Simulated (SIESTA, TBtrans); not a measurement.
# Transport through 21 atomic layers of InP(001), P-terminated, between Ag(100) leads (relaxed at zero bias, lead layers held), part 2 of 2

Which level of theory is enough for the transmission of 21 atomic layers of InP(001), P-terminated, between Ag(100) leads (relaxed at zero bias, lead layers held)? The current runs along the third cell vector; the first and last atoms are layers of the leads.

SIESTA 5.4.2 and TBtrans 5.4.2; PBE, numerical atomic orbitals (DZP), PseudoDojo norm-conserving files converted to PSML; other levels are named step by step (the session's first sound run).

So far, conductance (G₀): step 5 (transmission at zero bias, case PBE, DZP, periodic) 0.00252. Also open channels of the lead: step 5 1.83.

## Step 6: The junction at zero bias, case basis SZP

This step: PBE, numerical atomic orbitals (SZP), PseudoDojo norm-conserving files converted to PSML; periodic run of the junction (SIESTA 5.4.2).

Changed here: basis SZP. A smaller basis is cheaper as a rule and a larger one more complete; the conductance shows what that is worth. The electrode was run again at this level first.

DEV.fdf reads:

```
SystemLabel DEV
NumberOfAtoms 47
NumberOfSpecies 3
%block ChemicalSpeciesLabel
  1 47 Ag
  2 15 P
  3 49 In
%endblock ChemicalSpeciesLabel
LatticeConstant 1.0 Ang
%block LatticeVectors
  4.150000 0.000000 0.000000
  0.000000 4.150000 0.000000
  0.000000 0.000000 58.242851
%endblock LatticeVectors
AtomicCoordinatesFormat Ang
%block AtomicCoordinatesAndAtomicSpecies
  0.000000 0.000000 1.037500 1
  2.075000 2.075000 1.037500 1
  2.075000 0.000000 3.112500 1
  0.000000 2.075000 3.112500 1
  0.000000 0.000000 5.187500 1
  2.075000 2.075000 5.187500 1
  2.075000 0.000000 7.262500 1
  0.000000 2.075000 7.262500 1
  -0.000000 0.000000 9.305097 1
  2.075000 2.075000 9.297205 1
  2.075000 -0.000000 11.275040 1
  -0.000000 2.075000 11.527812 1
  -0.000000 -0.000000 12.978044 2
  2.075000 0.000000 14.536773 3
  2.075000 2.075000 16.025376 2
  -0.000000 2.075000 17.521497 3
  0.000000 0.000000 19.021408 2
  2.075000 0.000000 20.534676 3
  2.075000 2.075000 22.042631 2
  -0.000000 2.075000 23.554315 3
  0.000000 0.000000 25.063267 2
  2.075000 0.000000 26.574116 3
  2.075000 2.075000 28.084161 2
  -0.000000 2.075000 29.594222 3
  0.000000 0.000000 31.105107 2
  2.075000 0.000000 32.613852 3
  2.075000 2.075000 34.125610 2
  0.000000 2.075000 35.633415 3
  0.000000 0.000000 37.146781 2
  2.075000 -0.000000 38.646150 3
  2.075000 2.075000 40.142363 2
  0.000000 2.075000 41.631311 3
  0.000000 0.000000 43.189872 2
  2.075000 0.000000 44.638404 1
  0.000000 2.075000 44.894803 1
  -0.000000 0.000000 46.862670 1
  2.075000 2.075000 46.871158 1
  2.075000 0.000000 48.920815 1
  0.000000 2.075000 48.923469 1
  0.000000 0.000000 50.980351 1
  2.075000 2.075000 50.980351 1
  2.075000 0.000000 53.055351 1
  0.000000 2.075000 53.055351 1
  0.000000 0.000000 55.130351 1
  2.075000 2.075000 55.130351 1
  2.075000 0.000000 57.205351 1
  0.000000 2.075000 57.205351 1
%endblock AtomicCoordinatesAndAtomicSpecies
XC.Functional GGA
XC.Authors PBE
PAO.BasisSize SZP
PAO.EnergyShift 0.01 Ry
PAO.SplitNorm 0.15
Mesh.Cutoff 300 Ry
ElectronicTemperature 300 K
Spin non-polarized
MaxSCFIterations 200
SCF.MustConverge true
SCF.DM.Tolerance 0.0001
SCF.H.Tolerance 0.001 eV
SCF.Mixer.Method Pulay
SCF.Mixer.Weight 0.05
SCF.Mixer.History 10
WriteMullikenPop 1
%block kgrid.MonkhorstPack
  6 0 0 0.0
  0 6 0 0.0
  0 0 2 0.0
%endblock kgrid.MonkhorstPack
%block TS.Elecs
  Left
  Right
%endblock TS.Elecs
%block TS.Elec.Left
  HS ELEC.TSHS
  DM-init bulk
  chemical-potential Left
  semi-inf-direction -A3
  electrode-position 1
  bulk true
  Eta 0.0001 eV
  Out-of-core true
  tbt.Out-of-core false
%endblock TS.Elec.Left
%block TS.Elec.Right
  HS ELEC.TSHS
  DM-init bulk
  chemical-potential Right
  semi-inf-direction +A3
  electrode-position end -1
  bulk true
  Eta 0.0001 eV
  Out-of-core true
  tbt.Out-of-core false
%endblock TS.Elec.Right
%block TS.ChemPots
  Left
  Right
%endblock TS.ChemPots
%block TS.ChemPot.Left
  mu V/2
  contour.eq
    begin
      C-Left
      T-Left
    end
%endblock TS.ChemPot.Left
%block TS.Contour.C-Left
  part circle
  from -110.0 eV + V/2 to -10 kT + V/2
  points 40
  method g-legendre
%endblock TS.Contour.C-Left
%block TS.Contour.T-Left
  part tail
  from prev to inf
  points 10
  method g-fermi
%endblock TS.Contour.T-Left
%block TS.ChemPot.Right
  mu -V/2
  contour.eq
    begin
      C-Right
      T-Right
    end
%endblock TS.ChemPot.Right
%block TS.Contour.C-Right
  part circle
  from -110.0 eV - V/2 to -10 kT - V/2
  points 40
  method g-legendre
%endblock TS.Contour.C-Right
%block TS.Contour.T-Right
  part tail
  from prev to inf
  points 10
  method g-fermi
%endblock TS.Contour.T-Right
TS.Elecs.Neglect.Principal true
TS.Contours.Eq.Pole 2.5 eV
%block TS.Contours.nEq
  neq
%endblock TS.Contours.nEq
%block TS.Contour.nEq.neq
  part line
  from -|V|/2 - 5 kT to |V|/2 + 5 kT
  delta 0.02 eV
  method mid-rule
%endblock TS.Contour.nEq.neq
Diag.ParallelOverK true
SaveElectrostaticPotential true
DM.UseSaveDM true
SolutionMethod diagon
TS.HS.Save true
```

The run is started by

```bash
$ OMP_NUM_THREADS=1 mpirun -n 4 siesta DEV.fdf > szp.scf0.out
```

Run time: 6.1 min. Hardware: 4 MPI ranks of Arm Neoverse V1, shared host; peak memory 1.6 GiB.

Numbers from this step:

```yaml
free_energy: -129783.6230 eV
fermi_energy: -3.120 eV
orbitals: 577
lead_step: 0.006485 eV
```

Counted from each run's Fermi level, the end layer's on-site energies lie 0.0065 eV from those of the bulk electrode, a small step on average. The largest force on an atom between the electrode layers is 0.42 eV/Å.

## Step 7: Transmission at zero bias, case basis SZP

This step: PBE, numerical atomic orbitals (SZP), PseudoDojo norm-conserving files converted to PSML; Hamiltonian of the periodic cell between leads' self-energies (TBtrans 5.4.2).

TBT.fdf reads:

```
TS.Voltage 0 eV
TBT.HS DEV.TSHS
%block TBT.k
  8 0 0 0.0
  0 8 0 0.0
  0 0 1 0.0
%endblock TBT.k
%block TBT.Contour.line
  from -1.02 eV to 1.02 eV
  delta 0.04 eV
  method mid-rule
%endblock TBT.Contour.line
TBT.T.Bulk true
TBT.DOS.Gf true
TBT.T.Eig 3
TBT.Elecs.Eta 0.0001 eV
%include DEV.fdf
```

The run is started by

```bash
$ OMP_NUM_THREADS=1 mpirun -n 4 tbtrans TBT.fdf > szp.tbt0.out
```

Run time: 61 s. Hardware: 4 MPI ranks; peak memory 0.22 GiB.

This step gave:

| Property | Result |
| --- | --- |
| transmission at the Fermi level | 0.001795 |
| conductance | 0.001821 G₀ |
| conductance per area | 8.19e11 S/m² |

One spin. Table of transmission by energy, zero at the Fermi level:

energy (eV), transmission and a bar:
```
   -1.000     0.0599 ######################
   -0.960     0.0793 ##############################
   -0.880     0.0720 ###########################
   -0.840     0.0150 #####
   -0.800     0.0103 ###
   -0.720     0.0100 ###
   -0.680     0.0105 ###
   -0.640     0.0128 ####
   -0.560     0.0099 ###
   -0.520     0.0081 ##
   -0.440     0.0059 ##
   -0.400     0.0051 #
   -0.360     0.0044 #
   -0.280     0.0034 #
   -0.240     0.0030 
   -0.200     0.0027 
   -0.120     0.0022 
   -0.080     0.0020 
   -0.040     0.0019 
    0.000     0.0018 
    0.040     0.0017 
    0.080     0.0017 
    0.120     0.0017 
    0.200     0.0018 
    0.240     0.0020 
    0.280     0.0022 
    0.360     0.0028 
    0.400     0.0033 #
    0.440     0.0041 #
    0.520     0.0066 ##
    0.560     0.0087 ###
    0.640     0.0140 #####
    0.680     0.0158 #####
    0.720     0.0157 #####
    0.800     0.0125 ####
    0.840     0.0112 ####
    0.880     0.0106 ###
    0.960     0.0128 ####
    1.000     0.0171 ######
```

The conductance is 0.00182 G0, 28 % under that of the case PBE, DZP, periodic. At the Fermi level one eigenchannel carries it, with T = 0.0018 (means over the transverse mesh). A single transverse k-point gives 98 % of T at the Fermi level, so the value hangs on the mesh. Per area that is a resistance of 1.22 Ω µm².

## Step 8: Levels compared

This step: transmission of one junction over levels of basis, functional and code, with cost (SIESTA post-processed).

The levels are set side by side. They share one geometry, unless a row names other leads, so they differ by the settings that each row names.

Times from shared hosts. Ladder, by row:

```tsv
level	program	T at E_F, sum over listed spins	conductance (G0)	r.m.s. of T(E) from the first row	core-minutes, all zero-bias steps
PBE, DZP, periodic	TBtrans	0.00248	0.002519	0	70.9
basis SZP	TBtrans	0.001795	0.001821	0.009406	29.11
```

1e-10 stands for smaller values and for energies where a level's lead has no channel. Table of transmission by energy, zero at the Fermi level:

```tsv
energy (eV)	PBE, DZP, periodic	basis SZP
-1.000	0.0563	0.0599
-0.920	0.0922	0.0325
-0.880	0.0620	0.0720
-0.800	0.0120	0.0103
-0.720	0.0112	0.0100
-0.640	0.0154	0.0128
-0.600	0.0172	0.0146
-0.520	0.0106	0.00809
-0.440	0.00798	0.00593
-0.360	0.00619	0.00445
-0.320	0.00544	0.00388
-0.240	0.00421	0.00300
-0.160	0.00335	0.00240
-0.120	0.00304	0.00218
-0.040	0.00261	0.00189
0.000	0.00248	0.00179
0.040	0.00240	0.00174
0.120	0.00239	0.00172
0.160	0.00247	0.00176
0.240	0.00281	0.00197
0.320	0.00356	0.00243
0.360	0.00418	0.00280
0.440	0.00626	0.00406
0.520	0.0101	0.00660
0.600	0.0149	0.0113
0.640	0.0160	0.0140
0.720	0.0141	0.0157
0.800	0.0116	0.0125
0.880	0.0121	0.0106
0.920	0.0143	0.0110
1.000	0.0289	0.0171
```

## Step 9: Summary of results

```
conductance, PBE, DZP, periodic                                                      : 0.00252 G₀
conductance, basis SZP                                                               : 0.00182 G₀
largest force component left on a free atom in the relaxation shown, at its settings : 0.0652 eV/Å
```

What this shows: The conductance is 0.00252 G0 by PBE, DZP, periodic and spans 0.00182 (basis SZP) to 0.00252 G0 (PBE, DZP, periodic) over the 2 levels of the ladder counted here; side tests aren't counted. So the choice matters moderately. In the case PBE, DZP, periodic the junction passes 0.14 % of what the lead's channels allow, which is tunnelling. Among rungs that give a conductance the cost spans 29 to 71 core-minutes on shared hosts, where costs within about 30 % count as alike and the number of cycles enters too; no other level comes within 10 % of the conductance by PBE, DZP, periodic. The transverse mesh and the energy step were not refined, so the conductance is not shown to be converged. The barrier is strained to the lead's lattice, with one termination and registry; semilocal functionals give it too small a gap. Of the session's 8 records, 1 is not shown: repeated electrode runs and relaxations, cycles of the same form as earlier ones, some side tests of settings, or summaries that rest on unsound runs.

[Logs are printed without paths, hosts, clocks, repeated set-up lines and the standing remarks that a program may print on its own settings, such as how far it seeks lower states.]

[Hosts, paths, dates, database ids (printed as entryN), source tags and the programs' standing remarks are cut or masked in the printed files.]
